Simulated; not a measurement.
Computed results, one entry a study.

### W(100) film of 2 layers: lattice stability ahead of a resistivity run

The cell holds 2 atoms: 2 W. Cell: a = 3.182 Å, b = 3.182 Å, c = 26.960 Å, α = 90.0°, β = 90.0°, γ = 90.0°. It derives from W. Vacuum lies along c.

```
W
1.0
     3.18232    0.00000    0.00000
     0.00000    3.18232    0.00000
     0.00000    0.00000   26.96000
W
2
Direct
  0.00000 0.00000 0.21200
  0.50000 0.50000 0.25462
```

```yaml
method: DFT PBE, scalar-relativistic, plane waves, PAW
program: unnamed code
settings_of_one_run: cutoff 420 eV, 8×8×1 k-mesh, Methfessel-Paxton occupations, smearing width 0.2 eV, 2×2×1 q-mesh
cost: 6 runs, 1.7 min in all on 4 threads of Arm Neoverse V2, shared host (the runs of this entry)
notes: Values taken over the cell’s volume include its vacuum. The program’s warnings: symmetry narrowed by fft grid and vibrations at or below zero. No spin–orbit coupling, which matters for W. The structure is a hand-built model. The structure was built by hand as an ordered model, and its stability against other phases was not tested.
phonon_run_of_the_rows_without_a_label_of_their_own: PBE, q 2×2×1, k 8×8×1
softest_mode_on_the_q_mesh: 56 cm⁻¹ at q = (0.5, 0.5, 0)
highest_frequency_solved_or_plainly_interpolated: 208 cm⁻¹
```

No coupling constant or resistivity was obtained: no scattering run finished. The solved wavevectors are stable, but 6.9 % of the interpolated modes are imaginary, so no scattering result was obtained.

[Logs are printed without paths, hosts, clocks, repeated set-up lines and the standing remarks that a program may print on its own settings, such as how far it seeks lower states.]

[Hosts, paths, dates, database ids (printed as entryN), source tags and the programs' standing remarks are cut or masked in the printed files.]
